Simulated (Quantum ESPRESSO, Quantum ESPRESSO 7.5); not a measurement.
# 1T-HfTe2, 1 layer, stepped through biaxial strain

Aim: how the results for 1T-HfTe2, 1 layer change with biaxial strain.

Method: plane-wave DFT, PBE, GBRV ultrasoft pseudopotentials, in Quantum ESPRESSO 7.5.

## Step 1: The structure

The cell holds 3 atoms: 2 Te and 1 Hf. Cell: a = 3.970 Å, b = 3.970 Å, c = 18.793 Å, α = 90.0°, β = 90.0°, γ = 120.0°. It derives from HfTe2. Vacuum lies along c.

Set-up: Cell and atoms are first relaxed; each strained cell is then held and the atoms relax in it. A periodic run with 15 Å of vacuum in the starting cell gives the vacuum levels, and bands follow along a path.

Members -2, -1, 0, 1 and 2 took the same steps and show in the table alone.

## Step 2: Relaxing cell and ions of the reference

What the set-up leaves free in this member is relaxed.

The input, ref.relax.in:

```
&control
  prefix = 'ref.relax'
  outdir = './out'
  pseudo_dir = './pseudo'
  nstep = 80
  forc_conv_thr = 0.0004
  calculation = 'vc-relax'
  etot_conv_thr = 1e-06
/
&system
  ibrav = 0
  nat = 3
  ntyp = 2
  ecutwfc = 50
  ecutrho = 250
  occupations = 'smearing'
  smearing = 'fd'
  degauss = 0.004
/
&electrons
  conv_thr = 1e-09
  mixing_beta = 0.4
  electron_maxstep = 120
  mixing_mode = 'plain'
/
&ions
/
&cell
  cell_dofree = '2Dxy'
  press_conv_thr = 0.3
/
ATOMIC_SPECIES
  Te  127.6000  te_pbe_v1.uspp.F.UPF
  Hf  178.4900  hf_pbe_v1.uspp.F.UPF
CELL_PARAMETERS angstrom
  3.97000000000000 0.00000000000000 0.00000000000000
  -1.98500000000000 3.43812085302422 0.00000000000000
  0.00000000000000 0.00000000000000 18.79314732994471
ATOMIC_POSITIONS crystal
  Te  0.666666666700 0.333333333300 0.399081636957
  Hf  0.000000000000 0.000000000000 0.500000000000
  Te  0.333333333300 0.666666666700 0.600918363043
K_POINTS automatic
  12 12 1 0 0 0
```

Launch:

```
$ OMP_NUM_THREADS=1 mpirun -n 4 pw.x -nk 4 -in ref.relax.in > ref.relax.out
```

Output:

```text
Program PWSCF v.7.5 starts
[citation notice left out]

     Parallel version (MPI & OpenMP), running on       4 processor cores
     Number of MPI processes:                 4
     Threads/MPI process:                     1

     MPI processes distributed on     1 nodes
[...]
Current dimensions of program PWSCF are:
     Max number of different atomic species (ntypx) = 10
     Max number of k-points (npk) =  40000
     Max angular momentum in pseudopotentials (lmaxx) =  4
     Message from routine setup:
     using ibrav=0 with symmetry is DISCOURAGED, use correct ibrav instead

     K-points division:     npool     =       4
     Subspace diagonalization in iterative solution of the eigenvalue problem:
     a serial algorithm will be used

     G-vector sticks info
     --------------------
     sticks:   dense  smooth     PW     G-vecs:    dense   smooth      PW
     Sum         955     769    223               115469    82683   12885

     Using Slab Decomposition

     bravais-lattice index     =            0
     lattice parameter (alat)  =       7.5022  a.u.
     unit-cell volume          =    1731.0426 (a.u.)^3
     number of atoms/cell      =            3
     number of atomic types    =            2
     number of electrons       =        24.00
     number of Kohn-Sham states=           16
     kinetic-energy cutoff     =      50.0000  Ry
     charge density cutoff     =     250.0000  Ry
     scf convergence threshold =      1.0E-09
     mixing beta               =       0.4000
     number of iterations used =            8  plain     mixing
     energy convergence thresh.=      1.0E-06
     force convergence thresh. =      4.0E-04
     press convergence thresh. =      3.0E-01
     Exchange-correlation= SLA  PW   PBE  PBE
                           (   1   4   3   4   0   0   0)
     nstep                     =           80

     celldm(1)=   7.502213  celldm(2)=   0.000000  celldm(3)=   0.000000
     celldm(4)=   0.000000  celldm(5)=   0.000000  celldm(6)=   0.000000

     crystal axes: (cart. coord. in units of alat)
               a(1) = (   1.000000   0.000000   0.000000 )
               a(2) = (  -0.500000   0.866025   0.000000 )
               a(3) = (   0.000000   0.000000   4.733790 )

     reciprocal axes: (cart. coord. in units 2 pi/alat)
               b(1) = (  1.000000  0.577350 -0.000000 )
               b(2) = (  0.000000  1.154701  0.000000 )
               b(3) = (  0.000000 -0.000000  0.211247 )

     PseudoPot. # 1 for Te read from file:
     ./pseudo/te_pbe_v1.uspp.F.UPF
     Pseudo is Ultrasoft + core correction, Zval =  6.0
     Generated by new atomic code, or converted to UPF format
     Using radial grid of  891 points,  5 beta functions with:
                l(1) =   0
                l(2) =   0
                l(3) =   1
                l(4) =   1
                l(5) =   2
     Q(r) pseudized with  6 coefficients,  rinner =    1.800   1.800   1.800
                                                       1.800   1.800

     PseudoPot. # 2 for Hf read from file:
     ./pseudo/hf_pbe_v1.uspp.F.UPF
     Pseudo is Ultrasoft + core correction, Zval = 12.0
     Generated by new atomic code, or converted to UPF format
     Using radial grid of  921 points,  8 beta functions with:
                l(1) =   0
                l(2) =   0
                l(3) =   0
                l(4) =   1
                l(5) =   1
                l(6) =   2
                l(7) =   2
                l(8) =   3
     Q(r) pseudized with  6 coefficients,  rinner =    1.200   1.200   1.200
                                                       1.200   1.200   1.200
                                                       1.200

     atomic species   valence    mass     pseudopotential
     Te                6.00   127.60000     Te( 1.00)
     Hf               12.00   178.49000     Hf( 1.00)

     12 Sym. Ops., with inversion, found

   Cartesian axes

     site n.     atom                  positions (alat units)
         1        Te     tau(   1) = (   0.5000000   0.2886751   1.8891688  )
         2        Hf     tau(   2) = (   0.0000000   0.0000000   2.3668951  )
         3        Te     tau(   3) = (  -0.0000000   0.5773503   2.8446215  )

     number of k points=    19  Fermi-Dirac smearing, width (Ry)=  0.0040
                       cart. coord. in units 2pi/alat
        k(    1) = (   0.0000000   0.0000000   0.0000000), wk =   0.0138889
        k(    2) = (   0.0000000   0.0962250   0.0000000), wk =   0.0833333
        k(    3) = (   0.0000000   0.1924501   0.0000000), wk =   0.0833333
        k(    4) = (   0.0000000   0.2886751   0.0000000), wk =   0.0833333
        k(    5) = (   0.0000000   0.3849002   0.0000000), wk =   0.0833333
        k(    6) = (   0.0000000   0.4811252   0.0000000), wk =   0.0833333
        k(    7) = (   0.0000000  -0.5773503   0.0000000), wk =   0.0416667
        k(    8) = (   0.0833333   0.1443376   0.0000000), wk =   0.0833333
        k(    9) = (   0.0833333   0.2405626   0.0000000), wk =   0.1666667
        k(   10) = (   0.0833333   0.3367877   0.0000000), wk =   0.1666667
[...]
k(   19) = (   0.3333333   0.5773503   0.0000000), wk =   0.0277778

     Dense  grid:   115469 G-vectors     FFT dimensions: (  40,  40, 180)

     Smooth grid:    82683 G-vectors     FFT dimensions: (  36,  36, 160)

     Estimated max dynamical RAM per process >     285.64 MB

     Estimated total dynamical RAM >       1.03 GB

     Check: negative core charge=   -0.000004

     Initial potential from superposition of free atoms

     starting charge      21.9996, renormalised to      24.0000

     negative rho (up, down):  1.175E-01 0.000E+00
     Starting wfcs are   21 randomized atomic wfcs

     total cpu time spent up to now is        2.0 secs

     per-process dynamical memory:    97.6 Mb

     Self-consistent Calculation

     iteration #  1     ecut=    50.00 Ry     beta= 0.40
     Davidson diagonalization with overlap
     ethr =  1.00E-02,  avg # of iterations =  2.8

     negative rho (up, down):  1.139E-01 0.000E+00

     total cpu time spent up to now is        4.0 secs

     total energy              =    -212.07662361 Ry
     estimated scf accuracy    <       1.20223731 Ry

     iteration #  2     ecut=    50.00 Ry     beta= 0.40
[...]
negative rho (up, down):  1.132E-01 0.000E+00

[...]
total energy              =    -212.08353022 Ry
     estimated scf accuracy    <       0.15989111 Ry

     iteration #  3     ecut=    50.00 Ry     beta= 0.40
[...]
negative rho (up, down):  1.149E-01 0.000E+00

[...]
End of self-consistent calculation

[...]
the Fermi energy is    -0.1755 ev

!    total energy              =    -212.14273187 Ry
     estimated scf accuracy    <          3.8E-10 Ry
     smearing contrib. (-TS)   =      -0.00063764 Ry
     internal energy E=F+TS    =    -212.14209422 Ry

     The total energy is F=E-TS. E is the sum of the following terms:
     one-electron contribution =    -509.02639803 Ry
     hartree contribution      =     254.74581243 Ry
     xc contribution           =    -104.50815529 Ry
     ewald contribution        =     146.64664668 Ry

     convergence has been achieved in  10 iterations

     negative rho (up, down):  1.149E-01 0.000E+00

     Forces acting on atoms (cartesian axes, Ry/au):

     atom    1 type  1   force =     0.00000000    0.00000000    0.02409286
     atom    2 type  2   force =    -0.00000000    0.00000000    0.00000000
     atom    3 type  1   force =     0.00000000    0.00000000   -0.02409286

     Total force =     0.034072     Total SCF correction =     0.000033

     Computing stress (Cartesian axis) and pressure

     negative rho (up, down):  1.149E-01 0.000E+00
          total   stress  (Ry/bohr**3)                   (kbar)     P=       -8.02
  -0.00003393  -0.00000000   0.00000000           -4.99       -0.00        0.00
  -0.00000000  -0.00003393   0.00000000           -0.00       -4.99        0.00
   0.00000000   0.00000000  -0.00009565            0.00        0.00      -14.07

     Energy error            =      2.7E-03 Ry
     Gradient error          =      2.4E-02 Ry/Bohr
     Cell gradient error     =      5.0E+00 kbar

     number of scf cycles    =   3
     number of bfgs steps    =   2

     enthalpy           old  =    -212.1400435405 Ry
     enthalpy           new  =    -212.1427318672 Ry

     CASE: enthalpy          _new < enthalpy          _old

     new trust radius        =       0.0647785635 bohr
     new conv_thr            =       0.0000000006 Ry

     new unit-cell volume =   1711.16635 a.u.^3 (   253.56869 Ang^3 )
     density =      2.84010 g/cm^3

CELL_PARAMETERS (angstrom)
   3.947141908   0.000000000   0.000000000
  -1.973570954   3.418325164   0.000000000
   0.000000000   0.000000000  18.793147330

ATOMIC_POSITIONS (crystal)
Te               0.6666666667        0.3333333333        0.4032271688
Hf               0.0000000000        0.0000000000        0.5000000000
Te               0.3333333333        0.6666666667        0.5967728312

[...]
NEW-OLD atomic charge density approx. for the potential
     New effective cutoffs (rho, wfc):  252.55   50.58

     Check: negative core charge=   -0.000003

     negative rho (up, down):  1.150E-01 0.000E+00

     total cpu time spent up to now is       80.4 secs

     per-process dynamical memory:   106.1 Mb

[...]
!    total energy              =    -212.14520551 Ry
[...]
Total force =     0.016222     Total SCF correction =     0.000003
[...]
number of bfgs steps    =   3
[...]
new trust radius        =       0.0547631163 bohr
[...]
!    total energy              =    -212.14583207 Ry
[...]
Total force =     0.000761     Total SCF correction =     0.000000
[...]
number of bfgs steps    =   4
[...]
new trust radius        =       0.0040438301 bohr
[...]
!    total energy              =    -212.14586328 Ry
[...]
Total force =     0.001222     Total SCF correction =     0.000005
[...]
number of bfgs steps    =   5
[...]
WARNING: bfgs curvature condition failed, Theta= 0.869
     new trust radius        =       0.0044482131 bohr
[...]
!    total energy              =    -212.14589726 Ry
[...]
Total force =     0.001421     Total SCF correction =     0.000009
[...]
number of bfgs steps    =   6
[...]
new trust radius        =       0.0066723196 bohr
[...]
!    total energy              =    -212.14594693 Ry
[...]
Total force =     0.001445     Total SCF correction =     0.000009
[...]
number of bfgs steps    =   7
[...]
new trust radius        =       0.0100084794 bohr
[...]
!    total energy              =    -212.14601523 Ry
[...]
Total force =     0.001341     Total SCF correction =     0.000007
[...]
number of bfgs steps    =   8
[...]
new trust radius        =       0.0150127192 bohr
[...]
!    total energy              =    -212.14610170 Ry
[...]
Total force =     0.001104     Total SCF correction =     0.000007
[...]
number of bfgs steps    =   9
[...]
new trust radius        =       0.0225190787 bohr
[...]
Self-consistent Calculation

     iteration #  1     ecut=    50.00 Ry     beta= 0.40
     Davidson diagonalization with overlap
     ethr =  1.00E-06,  avg # of iterations =  3.7

     negative rho (up, down):  1.148E-01 0.000E+00

     total cpu time spent up to now is      249.6 secs

     total energy              =    -212.14617319 Ry
     estimated scf accuracy    <       0.00003355 Ry

[...]
iteration # 11     ecut=    50.00 Ry     beta= 0.40
[...]
negative rho (up, down):  1.148E-01 0.000E+00

[...]
End of self-consistent calculation

          k = 0.0000 0.0000 0.0000 ( 10417 PWs)   bands (ev):

   -63.2584 -31.8440 -31.8440 -31.8378 -12.1762 -11.2036  -4.7216  -2.2887
    -2.2887  -1.6937   0.0685   0.0685   0.6863   0.6863   0.7516   3.3364

          k =-0.0000 0.0962 0.0000 ( 10411 PWs)   bands (ev):

   -63.2583 -31.8484 -31.8450 -31.8369 -12.1063 -11.1785  -4.6389  -2.6123
    -2.2681  -1.4649  -0.7097  -0.2931   0.6505   1.0503   1.1362   3.3371

          k =-0.0000 0.1924 0.0000 ( 10363 PWs)   bands (ev):

   -63.2580 -31.8604 -31.8478 -31.8344 -11.9058 -11.1079  -4.4087  -3.1015
    -2.2271  -1.8703  -1.2757  -0.7667   0.4487   1.5109   1.5116   2.9083

          k =-0.0000 0.2886 0.0000 ( 10353 PWs)   bands (ev):

   -63.2576 -31.8767 -31.8516 -31.8310 -11.6056 -11.0054  -4.1471  -3.5240
    -2.8826  -2.2232  -1.3874  -1.1036   0.1497   1.8120   1.8186   2.9912

          k =-0.0000 0.3848 0.0000 ( 10314 PWs)   bands (ev):

   -63.2572 -31.8930 -31.8555 -31.8276 -11.2691 -10.8887  -4.4331  -3.7371
    -3.1851  -2.2956  -1.7255  -1.2623  -0.0883   2.0091   2.1027   3.4803

          k =-0.0000 0.4810 0.0000 ( 10312 PWs)   bands (ev):

   -63.2570 -31.9048 -31.8583 -31.8251 -11.0117 -10.7687  -5.0003  -3.8746
    -2.9296  -2.3902  -2.0260  -1.3073  -0.2100   2.1489   2.2923   3.2505

[...]
the Fermi energy is    -0.2476 ev

!    total energy              =    -212.14619386 Ry
     estimated scf accuracy    <          8.5E-13 Ry
     smearing contrib. (-TS)   =      -0.00060897 Ry
     internal energy E=F+TS    =    -212.14558489 Ry

     The total energy is F=E-TS. E is the sum of the following terms:
     one-electron contribution =    -516.75550981 Ry
     hartree contribution      =     258.56984095 Ry
     xc contribution           =    -104.57587987 Ry
     ewald contribution        =     150.61596384 Ry

     convergence has been achieved in  11 iterations

     negative rho (up, down):  1.148E-01 0.000E+00

     Forces acting on atoms (cartesian axes, Ry/au):

     atom    1 type  1   force =     0.00000000    0.00000000    0.00048334
     atom    2 typ
```

The job ended after 6.2 min (4 MPI ranks of Arm Neoverse V1, shared host; peak memory 1.2 GiB; 25 min of CPU time).

Relaxation path:

| step | energy less that of the first step (eV) | largest force (eV/Å) | volume (Å³) |
| --- | --- | --- | --- |
| 1 | 0.0000 | 1.0094 | 256.51 |
| 2 | -0.0428 | 0.8269 | 255.66 |
| 3 | -0.0794 | 0.6195 | 254.77 |
| 4 | -0.1131 | 0.2949 | 253.57 |
| 5 | -0.1216 | 0.0138 | 252.80 |
| 6 | -0.1220 | 0.0222 | 253.05 |
| 7 | -0.1225 | 0.0258 | 253.32 |
| 8 | -0.1232 | 0.0263 | 253.73 |
| 9 | -0.1241 | 0.0244 | 254.34 |
| 10 | -0.1253 | 0.0201 | 255.26 |
| 11 | -0.1265 | 0.0124 | 256.65 |
| 12 | -0.1272 | 0.0003 | 258.74 |
| 13 | -0.1272 | 0.0000 | 258.69 |
| 14 | -0.1267 | 0.0001 | 258.69 |

| cell as run | before | after | change |
| --- | --- | --- | --- |
| a (Å) | 3.970 | 3.987 | +0.4 % |
| b (Å) | 3.970 | 3.987 | +0.4 % |

The atoms that moved most (Å, along periodic axes as changes of fractional coordinates times the final cell, across vacuum about the mean position):

| atom | dx | dy | dz | length |
| --- | --- | --- | --- | --- |
| Te1 | 0.000 | 0.000 | 0.130 | 0.130 |
| Te3 | 0.000 | 0.000 | -0.130 | 0.130 |

The relaxed structure:

```xyz
3
Lattice="3.9868 0.0000 0.0000 -1.9934 3.4527 0.0000 0.0000 0.0000 18.7931" Properties=species:S:1:pos:R:3
Te    1.9934    1.1509    7.6301
Hf    0.0000    0.0000    9.3966
Te    0.0000    2.3018   11.1630
```

 The last row is no step: it is a fresh SCF in the final cell with a new plane-wave basis, +1 meV from the row before.

This step gave:

```
free energy             : -2886.3962 eV
energy at zero smearing : -2886.3925 eV
Fermi energy            : -0.2906 eV
```

(Part 1 of 6 ends here.)

[Logs are printed without paths, hosts, clocks, repeated set-up lines and the standing remarks that a program may print on its own settings, such as how far it seeks lower states.]

[Hosts, paths, dates, database ids (printed as entryN), source tags and the programs' standing remarks are cut or masked in the printed files.]

[Maps of the electrostatic potential energy from the unnamed code leave out the sawtooth potential of an applied field or a dipole correction, so their vacuum need not be flat; planar profiles and work functions include it.]
